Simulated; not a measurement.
```
Simulated STM of Al(100)-(3x1)-Cu, hollow site
1.0
     8.59135    0.00000    0.00000
     0.00000    2.86378    0.00000
     0.00000    0.00000   24.67385
Al Cu
12 1
Direct
  0.16667 0.50000 0.34449
  0.50000 0.50000 0.34449
  0.83333 0.50000 0.34449
  0.00000 0.00000 0.42657
  0.33333 0.00000 0.42657
  0.66667 0.00000 0.42657
  0.16667 0.50000 0.51208
  0.50129 0.50000 0.50679
  0.83205 0.50000 0.50679
  0.97560 0.00000 0.59161
  0.35773 0.00000 0.59161
  0.66667 0.00000 0.58795
  0.16667 0.50000 0.63437
# method: plane-wave DFT, r2SCAN, built-in PAW; Tersoff-Hamann images (and 1 further level or step)
# program: unnamed code
# settings of one run: cutoff 500 eV, 8×20×1 k-mesh, Fermi-Dirac occupations, smearing width 0.05 eV, surface Al(100)-(3x1)-Cu, hollow site, biases (-0.2, -0.7, -1.5, 0.2, 0.7, 1.5) V, heights (2.5, 4) Å
# cost: 4 runs, 11 min in all on 4 threads of Arm Neoverse N1, shared host (the runs of this entry)
# notes: The program’s warnings: xc potential rough in thin density. The in-plane cell was held at the value typed in, not relaxed.
# work function: 4.29 eV
# filled states, sample bias -0.2 V, setpoint the mean density at 2.5 Å: corrugation 0.96 Å, highest over Cu
# filled states, sample bias -0.2 V, setpoint the mean density at 4 Å: corrugation 0.94 Å, highest over Cu
# filled states, sample bias -0.7 V, setpoint the mean density at 2.5 Å: corrugation 0.88 Å, highest over Cu
# filled states, sample bias -0.7 V, setpoint the mean density at 4 Å: corrugation 0.90 Å, highest over Cu
# filled states, sample bias -1.5 V, setpoint the mean density at 2.5 Å: corrugation 0.86 Å, highest over Cu
# filled states, sample bias -1.5 V, setpoint the mean density at 4 Å: corrugation 0.82 Å, highest over Cu
# empty states, sample bias +0.2 V, setpoint the mean density at 2.5 Å: corrugation 1.1 Å, highest over Cu
# empty states, sample bias +0.2 V, setpoint the mean density at 4 Å: corrugation 1.2 Å, highest over Cu
# empty states, sample bias +0.7 V, setpoint the mean density at 2.5 Å: corrugation 1.1 Å, highest over Cu
# empty states, sample bias +0.7 V, setpoint the mean density at 4 Å: corrugation 1.2 Å, highest over Cu
# empty states, sample bias +1.5 V, setpoint the mean density at 2.5 Å: corrugation 1.4 Å, highest over Cu
# empty states, sample bias +1.5 V, setpoint the mean density at 4 Å: corrugation 1.2 Å, highest over Cu
```

[Logs are printed without paths, hosts, clocks, repeated set-up lines and the standing remarks that a program may print on its own settings, such as how far it seeks lower states.]

[Hosts, paths, dates, database ids (printed as entryN), source tags and the programs' standing remarks are cut or masked in the printed files.]
